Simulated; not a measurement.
# Simulated STM of Cr(100)-p(2x2)-C, hollow site, part 3 of 3

What would an STM show on Cr(100)-p(2x2)-C, hollow site at several biases?

Plane-wave DFT, PBE-D3(BJ), built-in PAW (the session's first sound run).

So far, work function, upper face (eV): step 2 (relaxation) 4.18.

**3. Band densities for the images (continued)**

Level of this step: plane-wave DFT, PBE-D3(BJ), built-in PAW; Tersoff-Hamann images.

Band density in the ca plane at fractional y = 0.250, with atoms of Cr and C within 0.2 Å of it.

Ten steps, logarithmic in the rise over the least value, from '0' (0.00 Å⁻³) to '9' (0.13 Å⁻³), each cell a mean:
```
12334444333333333333444432210000000000000000
12334444455444433554444432110000000000000000
12334444688644446876444332110000000000000000
12233445799754446997444332110000000000000000
12334444688644445876444332110000000000000000
12334444455444433554444432110000000000000000
12334444333333333333444432210000000000000000
12344444333233333333344432210000000000000000
12334444443333334443234443210000000000000000
12334444566534446764235554210000000000000000
12233444699644568996346664311000000000000000
12233444699644568996346664311000000000000000
12334444566534446764235554210000000000000000
12334444443333334443234433210000000000000000
12344444333233333333344432210000000000000000
```
Columns run along c (16.0 Å, from fractional 0.27 to 0.95 of the cell), rows up along a (5.8 Å). Atoms in or near the plane, at fractional coordinates: Cr at (0.42, 0.25), Cr at (0.42, 0.75), Cr at (0.54, 0.25), Cr at (0.54, 0.75), C at (0.62, 0.25).

By hand: a state at energy E under a flat barrier decays with κ = 0.512 √(barrier in eV) Å⁻¹. For the window at +0.05 V the mean barrier is 4.17 − (+0.03) = 4.15 eV, so κ = 1.04 Å⁻¹ for states at the zone centre; the fit gives 1.12 Å⁻¹. It is larger, as for states with momentum along the surface, which decay faster.

Over the biases and setpoints the corrugation runs from 0.045 to 0.59 Å.

**4. Varying the input**

A run with a changed input: it repeats the earlier run that gave the images with kpoints.mp_grid.grid from [10, 10, 1] to [3, 3, 1]; its output block differs too.

Contents of input.yaml:

```yaml
crystal:
  lattice:
    - [5.76, 0.0, 0.0]
    - [0.0, 5.76, 0.0]
    - [0.0, 0.0, 23.5725269226]
  atoms:
    - { symbol: Cr, position: [0.0, 0.0, 0.3605892583], spin: 2.0 }
    - { symbol: Cr, position: [0.0, 0.5, 0.3605892583], spin: 2.0 }
    - { symbol: Cr, position: [0.5, 0.0, 0.3605892583], spin: 2.0 }
    - { symbol: Cr, position: [0.5, 0.5, 0.3605892583], spin: 2.0 }
    - { symbol: Cr, position: [0.25, 0.25, 0.4216773209], spin: -2.0 }
    - { symbol: Cr, position: [0.25, 0.75, 0.4216773209], spin: -2.0 }
    - { symbol: Cr, position: [0.75, 0.25, 0.4216773209], spin: -2.0 }
    - { symbol: Cr, position: [0.75, 0.75, 0.4216773209], spin: -2.0 }
    - { symbol: Cr, position: [-0.001830051, -0.001830051, 0.4820434455], spin: 2.0 }
    - { symbol: Cr, position: [-0.001830051, 0.501830051, 0.4820434455], spin: 2.0 }
    - { symbol: Cr, position: [0.501830051, -0.001830051, 0.4820434455], spin: 2.0 }
    - { symbol: Cr, position: [0.501830051, 0.501830051, 0.4820434455], spin: 2.0 }
    - { symbol: Cr, position: [0.25, 0.25, 0.5376326731], spin: -2.0 }
    - { symbol: Cr, position: [0.25, 0.75, 0.5444278831], spin: -2.0 }
    - { symbol: Cr, position: [0.75, 0.25, 0.5444278831], spin: -2.0 }
    - { symbol: Cr, position: [0.75, 0.75, 0.5443334519], spin: -2.0 }
    - { symbol: Cr, position: [0.009451708, 0.009451708, 0.6020652151], spin: 2.0 }
    - { symbol: Cr, position: [0.009451708, 0.490548292, 0.6020652151], spin: 2.0 }
    - { symbol: Cr, position: [0.490548292, 0.009451708, 0.6020652151], spin: 2.0 }
    - { symbol: Cr, position: [0.490548292, 0.490548292, 0.6020652151], spin: 2.0 }
    - { symbol: C, position: [0.25, 0.25, 0.6248998558] }
magnetization:
  spin_polarized: true
kpoints:
  mp_grid: { grid: [3, 3, 1] }
hamiltonian:
  xc: pbe
  dispersion: d3bj
scf:
  occupations: { method: fermi_dirac, width: 0.05 }
  convergence: { dr2_threshold: 1.0e-09 }
  n_extra_bands: 39
efield:
  axis: 3
  dipole_correction: true
  ramp_position: 0.97
  ramp_width: 0.06
output:
  band_densities: [{ e_range: [-0.4, 0] }, { e_range: [0, 0.4] }]
  write_potential: true
  write_density: true
  volumetric_format: npy
```

The run is started by

```
$ dft run input.yaml --threads 4 --pin off --max-ram 12288MiB --backend cpu --events-out ev --progress --plain --runs-dir out
```

Numbers of over 12 decimals in the logs are rounded to 6 here.

The program printed:

```text
[...]
Crystal: 21 atoms, lattice volume = 782.080 Å³
Basis set: ecut = 420 eV, 15363 PW (Γ)
Bands: 181, of which v1, the nominal top of the filled ones, is band 142 counted from 1 (141 counted from 0)
Symmetry: 8 space group operations
k-points: 3 of 9
[...]
Starting moments: Σ|m| = 40 μB on 20 of 21 sites
[...]
SCF iter   1: F=—  HF=-67847.166643 eV  |F-HF|=—  |Δ(HF+E_count)|=         —  Δρ=7.67e-2 (↑7.67e-2 ↓7.55e-2)  dr2=1.60e2  dr2_m=1.24e1  M=8.429 μB ∫|m|=20.842 μB  β_m=1.00  ethr=3.10e-3  p=-0.000 e·Å  D=-1.12e-6 V/Å  ΔV_dip=0.00 eV  dr2_dipole=4.53e0  V_vac-E_F(+/−)=6.48/6.48 eV  ⟨swp⟩=10.8  Hψ=5566  notcnv=0  defer=2
[...]
SCF iter  19: F=-67800.649475 eV  HF=-67800.649475 eV  |F-HF|=1.60e-10  |Δ(HF+E_count)|=  1.31e-10  Δρ=6.02e-8 (↑6.02e-8 ↓4.36e-8)  dr2=1.44e-10  dr2_m=3.76e-12  M=13.876 μB ∫|m|=38.087 μB  ethr=1.00e-12  p=-0.085 e·Å  D=-1.97e-2 V/Å  ΔV_dip=0.46 eV  dr2_dipole=2.37e-11  V_vac-E_F(+/−)=4.19/3.73 eV  ⟨swp⟩=11.8  Hψ=4012  notcnv=0
SCF 1 converged in 19 iterations: F = -67800.649475 eV  dr2 = 1.44e-10
[...]
SCF converged after 19 iterations
Magnetization: 13.8756 μB (148.9378 up, 135.0622 down)
Absolute magnetization: 38.0872 μB (∫|ρ↑−ρ↓|, with the PAW one-centre terms)
[...]
Per-site moments (μB) at R_I (Å): [(2.596708, 1.028838), (2.596708, 1.028838), (2.596708, 1.028838), (2.596708, 1.028838), (-1.511458, 1.028838), (-1.464557, 1.024820), (-1.464557, 1.024820), (-1.461233, 1.019767), (1.150442, 1.004099), (1.150442, 1.004099), (1.150442, 1.004099), (1.150442, 1.004099), (-0.965307, 0.848557), (-1.309564, 1.010337), (-1.309564, 1.010337), (-1.310005, 1.030648), (1.728971, 0.838226), (1.728971, 0.838226), (1.728971, 0.838226), (1.728971, 0.838226), (-0.182533, 0.838226)]
Free energy (F): -67800.649475 eV
[...]
Internal energy: -67800.554900 eV  (E = F + TS)
E sigma→0 (E₀):  -67800.602187 eV
Entropy (-TS):   -0.094575 eV (-4.504 meV/atom)
Fermi energy:    3.209737 eV
Dipole field:    D = -0.019658 V/Å  (p = -0.084964 e·Å, saw-weighted, corrected)
Work function:   Φ+ = 4.1939 eV   Φ− = 3.7306 eV
[...]
--- Band table (eV; the first three rows and the last of 6) ---
  k-point 0 ↑: bands = [... 138 lower, 2.4352, 2.8296, 2.8365, 2.9698, 3.0149, 3.0195, 3.0476, 3.0740, ... 35 higher]
  k-point 1 ↑: bands = [... 138 lower, 2.5404, 2.5644, 2.5695, 2.6234, 2.6598, 2.7408, 2.8493, 2.9163, ... 35 higher]
  k-point 2 ↑: bands = [... 138 lower, 2.2115, 2.2664, 2.3216, 2.3869, 2.3989, 2.4443, 2.5346, 2.5346, ... 35 higher]
  k-point 2 ↓: bands = [... 138 lower, 3.8950, 3.9124, 3.9896, 4.0487, 4.0689, 4.1048, 4.1164, 4.1928, ... 35 higher]
--- Band densities, each state counted as filled ---
  window                                       electrons  max residual (eV)  cut levels
  e_range: [-0.4, 0]                 3.888889 + 1.222222             2.9e-6           0
  e_range: [0, 0.4]                  3.777778 + 2.666667             3.2e-6           0
```

Wall time 76 s (4 threads of Arm Neoverse V1, shared host); peak memory 3.1 GiB; 5 min of CPU time.

```tsv
quantity	this run	earlier run	difference
work function, upper face (eV)	4.194	4.174	0.020
work function, lower face (eV)	3.731	3.676	0.054
dipole along the normal (e·Å)	-0.08496	-0.09127	0.0063
total moment (μB)	13.88	13.71	0.16
decay constant at -0.4 V (Å⁻¹)	1.080	1.088	-0.0078
corrugation at -0.4 V, setpoint from 3 Å (Å)	0.04187	0.1884	-0.15
corrugation at -0.4 V, setpoint from 3 Å, polarised tip (Å)	0.05338	0.2420	-0.19
decay constant at +0.4 V (Å⁻¹)	1.058	1.071	-0.013
corrugation at +0.4 V, setpoint from 3 Å (Å)	0.6555	0.5916	0.064
```

What moves beyond 0.01 in its unit (for the dipole 0.5 % and 5e-5 e·Å, for corrugations under 0.1 Å a tenth of their size): corrugation at -0.4 V, setpoint from 3 Å, polarised tip (-0.189 Å), corrugation at -0.4 V, setpoint from 3 Å (-0.147 Å), dipole along the normal (+0.00631 e·Å), total moment (+0.164 μB) and corrugation at +0.4 V, setpoint from 3 Å (+0.0638 Å), among others.

The change shows in the results, which are not taken further.

**5. Varying the input**

Another changed input: it repeats the earlier run that gave the images with scf.occupations.method from fermi_dirac to cold, scf.occupations.width from 0.05 to 0.01 and scf.eigensolver.kind to davidson; its output block differs too.

input.yaml: that of step 4 with these lines changed.

```diff
@@ -30,3 +30,3 @@
 kpoints:
-  mp_grid: { grid: [3, 3, 1] }
+  mp_grid: { grid: [10, 10, 1] }
 hamiltonian:
@@ -35,5 +35,6 @@
 scf:
-  occupations: { method: fermi_dirac, width: 0.05 }
+  occupations: { method: cold, width: 0.01 }
   convergence: { dr2_threshold: 1.0e-09 }
   n_extra_bands: 39
+  eigensolver: { kind: davidson }
 efield:
```

The program printed:

```text
[...]
Crystal: 21 atoms, lattice volume = 782.080 Å³
Basis set: ecut = 420 eV, 15363 PW (Γ)
Bands: 181, of which v1, the nominal top of the filled ones, is band 142 counted from 1 (141 counted from 0)
Symmetry: 8 space group operations
k-points: 21 of 100
[...]
Starting moments: Σ|m| = 40 μB on 20 of 21 sites
[...]
SCF iter  13: F=—  HF=-67800.518532 eV  |F-HF|=—  |Δ(HF+E_count)|=         —  Δρ=5.23e-5 (↑5.23e-5 ↓3.96e-5)  dr2=7.87e-5  dr2_m=3.12e-6  M=13.637 μB ∫|m|=38.282 μB  β_m=0.63  ethr=2.31e-8  p=-0.094 e·Å  D=-2.18e-2 V/Å  ΔV_dip=0.51 eV  dr2_dipole=8.15e-7  V_vac-E_F(+/−)=4.18/3.67 eV  ⟨swp⟩=5.4  Hψ=18016  notcnv=0  defer=5
[...]
iteration 13: the input's own smearing fills from here on; a Gaussian of 0.01 eV has filled iterations ahead of it
SCF iter  14: F=—  HF=-67800.518540 eV  |F-HF|=—  |Δ(HF+E_count)|=   7.99e-6  S|Δr|=    0.00e0  Δρ=7.87e-5 (↑7.01e-5 ↓7.87e-5)  dr2=2.56e-4  dr2_m=2.31e-6  M=13.635 μB ∫|m|=38.282 μB  β_m=0.47  ethr=2.31e-8  p=-0.094 e·Å  D=-2.18e-2 V/Å  ΔV_dip=0.51 eV  dr2_dipole=3.98e-6  V_vac-E_F(+/−)=4.18/3.67 eV  ⟨swp⟩=5.3  Hψ=17297  notcnv=0  defer=4  recentre
[...]
SCF iter  26: F=-67800.518530 eV  HF=-67800.518530 eV  |F-HF|=2.18e-10  |Δ(HF+E_count)|=   1.75e-9  S|Δr|=    0.00e0  Δρ=1.60e-7 (↑1.60e-7 ↓7.92e-8)  dr2=5.73e-10  dr2_m=3.68e-11  M=13.634 μB ∫|m|=38.285 μB  ethr=5.10e-12 (applied; sched 1.00e-12)  p=-0.094 e·Å  D=-2.17e-2 V/Å  ΔV_dip=0.51 eV  dr2_dipole=7.16e-12  V_vac-E_F(+/−)=4.18/3.67 eV  ⟨swp⟩=2.0  Hψ=13567  notcnv=0
SCF 1 converged in 26 iterations: F = -67800.518530 eV  dr2 = 5.73e-10
[...]
this state was not tested for a lower state beside it, because cold or Methfessel-Paxton smearing, or corrected tetrahedra, fill the levels in a way that the test cannot read (fill_not_monotonic; see scf.lower_state_search)
SCF converged after 26 iterations
Magnetization: 13.6342 μB (148.8171 up, 135.1829 down)
Absolute magnetization: 38.2850 μB (∫|ρ↑−ρ↓|, with the PAW one-centre terms)
[...]
Per-site moments (μB) at R_I (Å): [(2.571741, 1.028838), (2.571741, 1.028838), (2.571741, 1.028838), (2.571741, 1.028838), (-1.514947, 1.028838), (-1.480892, 1.024820), (-1.480892, 1.024820), (-1.468821, 1.019767), (1.150941, 1.004099), (1.150941, 1.004099), (1.150941, 1.004099), (1.150941, 1.004099), (-1.009103, 0.848557), (-1.340624, 1.010337), (-1.340624, 1.010337), (-1.339524, 1.030648), (1.748214, 0.838226), (1.748214, 0.838226), (1.748214, 0.838226), (1.748214, 0.838226), (-0.186638, 0.838226)]
Free energy (F): -67800.518530 eV
[...]
Internal energy: -67800.518356 eV  (E = F + TS)
E sigma→0 (E₀):  -67800.518472 eV
Entropy (-TS):   -0.000174 eV (-0.008 meV/atom)
Fermi energy:    3.223623 eV
Step filling:    the computed levels leave a gap of 0.0024 eV = 0.2 smearing widths at the electron count; against every level under it full and every level over it empty, smearing changes F+E_penalty+E_count by -0.066 meV and its σ→0 estimate by -7.86e-3 meV
Dipole field:    D = -0.021717 V/Å  (p = -0.093862 e·Å, saw-weighted, corrected)
Work function:   Φ+ = 4.1816 eV   Φ− = 3.6697 eV
[...]
--- Band table (eV; the first three rows and the last of 42) ---
  k-point 0 ↑: bands = [... 138 lower, 2.4857, 2.8713, 2.8762, 3.0208, 3.0567, 3.0671, 3.0866, 3.1257, ... 35 higher]
  k-point 1 ↑: bands = [... 138 lower, 2.5321, 2.8963, 2.8992, 2.9417, 2.9423, 3.0560, 3.1332, 3.1378, ... 35 higher]
  k-point 2 ↑: bands = [... 138 lower, 2.6187, 2.6828, 2.7374, 2.8511, 2.8573, 2.9569, 3.0076, 3.0950, ... 35 higher]
  k-point 20 ↓: bands = [... 138 lower, 4.0469, 4.0835, 4.1291, 4.1291, 4.1522, 4.2461, 4.2603, 4.3312, ... 35 higher]
--- Band densities, each state counted as filled ---
  window                                       electrons  max residual (eV)  cut levels
  e_range: [-0.4, 0]                 4.140000 + 1.490000             2.0e-5           0
  e_range: [0, 0.4]                  4.260000 + 2.040000             4.7e-4           0
```

Run time: 15 min. Hardware: 4 threads; peak memory 6.3 GiB.

This step gave:

```
energy at zero smearing        : -67800.5185 eV
total moment                   : 13.63 μB
work function, upper face      : 4.182 eV
work function, lower face      : 3.670 eV
dipole along the normal        : -0.09386 e·Å
decay constant at +0.4 V       : 1.072 Å⁻¹
step between the vacuum levels : 0.5119 eV
```

Tip height over the top atom over a1 and a2. Constant current at the density 6.653e-05 e/Å^3, sample bias -0.4 V.

Values in Å, 12 rows by 16 columns, each cell a mean:
```
3.00 3.01 3.01 3.01 3.01 3.01 3.01 3.00 2.99 2.98 2.96 2.94 2.94 2.95 2.96 2.98
2.98 2.99 2.99 2.99 2.99 2.99 2.99 2.99 2.97 2.95 2.93 2.92 2.91 2.92 2.94 2.96
2.96 2.98 2.98 2.98 2.98 2.98 2.98 2.97 2.96 2.94 2.92 2.90 2.89 2.90 2.92 2.94
2.97 2.98 2.99 2.99 2.99 2.99 2.99 2.98 2.96 2.95 2.92 2.91 2.90 2.91 2.93 2.95
2.99 3.00 3.00 3.01 3.01 3.01 3.00 3.00 2.98 2.97 2.95 2.93 2.93 2.93 2.95 2.97
3.01 3.02 3.02 3.03 3.03 3.03 3.02 3.02 3.00 2.99 2.97 2.96 2.95 2.96 2.98 2.99
3.03 3.04 3.05 3.05 3.05 3.05 3.05 3.04 3.02 3.01 2.99 2.98 2.97 2.98 2.99 3.01
3.03 3.05 3.06 3.07 3.07 3.07 3.06 3.05 3.03 3.01 3.00 2.99 2.98 2.99 3.00 3.02
3.04 3.05 3.07 3.08 3.08 3.07 3.06 3.05 3.03 3.01 3.00 2.99 2.98 2.99 3.00 3.02
3.04 3.05 3.06 3.07 3.07 3.07 3.06 3.05 3.03 3.01 3.00 2.99 2.98 2.99 3.00 3.02
3.03 3.04 3.05 3.06 3.06 3.06 3.05 3.04 3.02 3.01 2.99 2.98 2.98 2.98 3.00 3.01
3.02 3.03 3.04 3.04 3.04 3.04 3.03 3.03 3.01 3.00 2.98 2.97 2.97 2.97 2.98 3.00
```
Columns: a1 from 0 to 0.95; rows upwards: a2 from 0 to 0.95.

Tip height over the top atom over a1 and a2. Constant current at the density 8.649e-05 e/Å^3, sample bias -0.4 V, tip polarisation 0.4 along the up spin.

Ten even steps from '0' (2.85 Å) to '9' (3.09 Å):
```
66777777766544333445
56666666665443222344
45555555554432111234
45555555554321000123
44555555544321000123
45555555554321000123
45555555554432111234
56666666665443222344
66777777766544333445
67777777776654444456
77888888877665545566
78889998887765555567
78899999887765555567
78999999987765555567
78999999987765555567
78999999987765555567
78899999887765555567
78889998887765555567
77888888877665545566
67777777776654444456
```
Columns: a1 from 0 to 0.95; rows upwards: a2 from 0 to 0.95.

Tip height over the top atom over a1 and a2. Constant current at the density 9.748e-05 e/Å^3, sample bias +0.4 V.

Ten even steps from '0' (2.49 Å) to '9' (3.08 Å):
```
99988888999999999999
99988888999999999999
99998889999999999999
99998889999999999999
99998889999999999999
99998889999999999999
99998889999999999999
99988888999999999999
99988888999999999999
99887778899999999999
98776667789999999999
87755455778999999999
87543234578889999988
76531013567888888888
76420002467888888888
76531013567888888888
87543234578889999988
87755455778999999999
98776667789999999999
99887778899999999999
```
Columns: a1 from 0 to 0.95; rows upwards: a2 from 0 to 0.95.

Tip height over the top atom over a1 and a2. Constant current at the density 1.033e-04 e/Å^3, sample bias +0.4 V, tip polarisation 0.4 along the up spin.

Ten even steps from '_' (2.41 Å) to '@' (3.09 Å):
```
@@@@@@%%%%%%%%%%@@@@@@@@@@@@@@@@@@@@@@@@
@@@@@@%%%%%%%%%%@@@@@@@@@@@@@@@@@@@@@@@@
@@@@@@@@%%%%%%@@@@@@@@@@@@@@@@@@@@@@@@@@
@@@@@@@@%%%%%%@@@@@@@@@@@@@@@@%%@@@@@@@@
@@@@@@@@%%%%%%@@@@@@@@@@@@@@%%%%%%@@@@@@
@@@@@@@@%%%%%%@@@@@@@@@@@@@@@@%%@@@@@@@@
@@@@@@@@%%%%%%@@@@@@@@@@@@@@@@@@@@@@@@@@
@@@@@@%%%%%%%%%%@@@@@@@@@@@@@@@@@@@@@@@@
@@@@@@%%%%%%%%%%@@@@@@@@@@@@@@@@@@@@@@@@
@@@@%%%%######%%%%@@@@@@@@@@@@@@@@@@@@@@
@@%%%%##******##%%%%@@@@@@@@@@@@@@@@@@@@
%%%%##**++==++**##%%%%@@@@@@@@@@@@@@@@@@
%%##**==------==**##%%%%%%@@@@@@@@@@%%%%
##**++--......--++**##%%%%%%%%%%%%%%%%%%
##**==--..__..--==**##%%%%%%%%%%%%%%%%%%
##**++--......--++**##%%%%%%%%%%%%%%%%%%
%%##**==------==**##%%%%%%@@@@@@@@@@%%%%
%%%%##**++==++**##%%%%@@@@@@@@@@@@@@@@@@
@@%%%%##******##%%%%@@@@@@@@@@@@@@@@@@@@
@@@@%%%%######%%%%@@@@@@@@@@@@@@@@@@@@@@
```
Columns: a1 from 0 to 0.95; rows upwards: a2 from 0 to 0.95.

```tsv
quantity	this run	earlier run	difference
work function, upper face (eV)	4.182	4.174	0.0077
work function, lower face (eV)	3.670	3.676	-0.0064
dipole along the normal (e·Å)	-0.09386	-0.09127	-0.0026
total moment (μB)	13.63	13.71	-0.078
decay constant at -0.4 V (Å⁻¹)	1.088	1.088	6.4e-4
corrugation at -0.4 V, setpoint from 3 Å (Å)	0.1916	0.1884	0.0032
corrugation at -0.4 V, setpoint from 3 Å, polarised tip (Å)	0.2452	0.2420	0.0032
decay constant at +0.4 V (Å⁻¹)	1.072	1.071	5.9e-4
corrugation at +0.4 V, setpoint from 3 Å (Å)	0.5924	0.5916	7.7e-4
```

What moves beyond 0.01 in its unit (for the dipole 0.5 % and 5e-5 e·Å, for corrugations under 0.1 Å a tenth of their size): dipole along the normal (-0.00259 e·Å) and total moment (-0.0778 μB).

**6. Outcome**

```yaml
work_function: 4.17 eV
filled_states_sample_bias_minus_0p05_v_setpoint_the_mean_density_at_3_a: corrugation 0.18 Å, highest 0.8 Å off the nearest upper atom (C)
filled_states_sample_bias_minus_0p05_v_setpoint_the_mean_density_at_4p5_a: corrugation 0.19 Å, highest over C
filled_states_sample_bias_minus_0p4_v_setpoint_the_mean_density_at_3_a: corrugation 0.19 Å, highest over C
filled_states_sample_bias_minus_0p4_v_setpoint_the_mean_density_at_4p5_a: corrugation 0.13 Å, highest over C
filled_states_sample_bias_minus_1p2_v_setpoint_the_mean_density_at_3_a: corrugation 0.059 Å, highest over C
filled_states_sample_bias_minus_1p2_v_setpoint_the_mean_density_at_4p5_a: corrugation 0.045 Å, highest over C
empty_states_sample_bias_plus_0p05_v_setpoint_the_mean_density_at_3_a: corrugation 0.53 Å, highest over Cr
empty_states_sample_bias_plus_0p05_v_setpoint_the_mean_density_at_4p5_a: corrugation 0.33 Å, highest over Cr
empty_states_sample_bias_plus_0p4_v_setpoint_the_mean_density_at_3_a: corrugation 0.59 Å, highest over Cr
empty_states_sample_bias_plus_0p4_v_setpoint_the_mean_density_at_4p5_a: corrugation 0.37 Å, highest over Cr
empty_states_sample_bias_plus_1p2_v_setpoint_the_mean_density_at_3_a: corrugation 0.54 Å, highest 0.9 Å off the nearest upper atom (Cr)
empty_states_sample_bias_plus_1p2_v_setpoint_the_mean_density_at_4p5_a: corrugation 0.34 Å, highest over Cr
```

What this shows: The bright spots lie over a point to the side of C or, by bias and height, over C in the filled states and over Cr or, by bias and height, over a point to the side of Cr in the empty states, with corrugations from 0.045 to 0.59 Å. Filled states show C and empty states show Cr: the contrast follows the local density of states, not the height of the atoms alone. Between 3 and 5 Å the density falls as exp(−2κz) with κ from 1.03 to 1.13 Å⁻¹, so the current drops by a factor of 7.9 to 9.6 per ångström. A spin-polarised tip changes the corrugation; over all biases run the largest change is from 0.34 to 0.44 Å. Windows of 0.1 eV or less hold few states of the mesh, so their images are sensitive to sampling. The Tersoff-Hamann model takes an s-wave tip and leaves out forces between tip and sample. The in-plane cell was held at the value typed in, not relaxed. The magnetic order is the one reached from the typed start; other orders were not compared.

[Logs are printed without paths, hosts, clocks, repeated set-up lines and the standing remarks that a program may print on its own settings, such as how far it seeks lower states.]

[Hosts, paths, dates, database ids (printed as entryN), source tags and the programs' standing remarks are cut or masked in the printed files.]
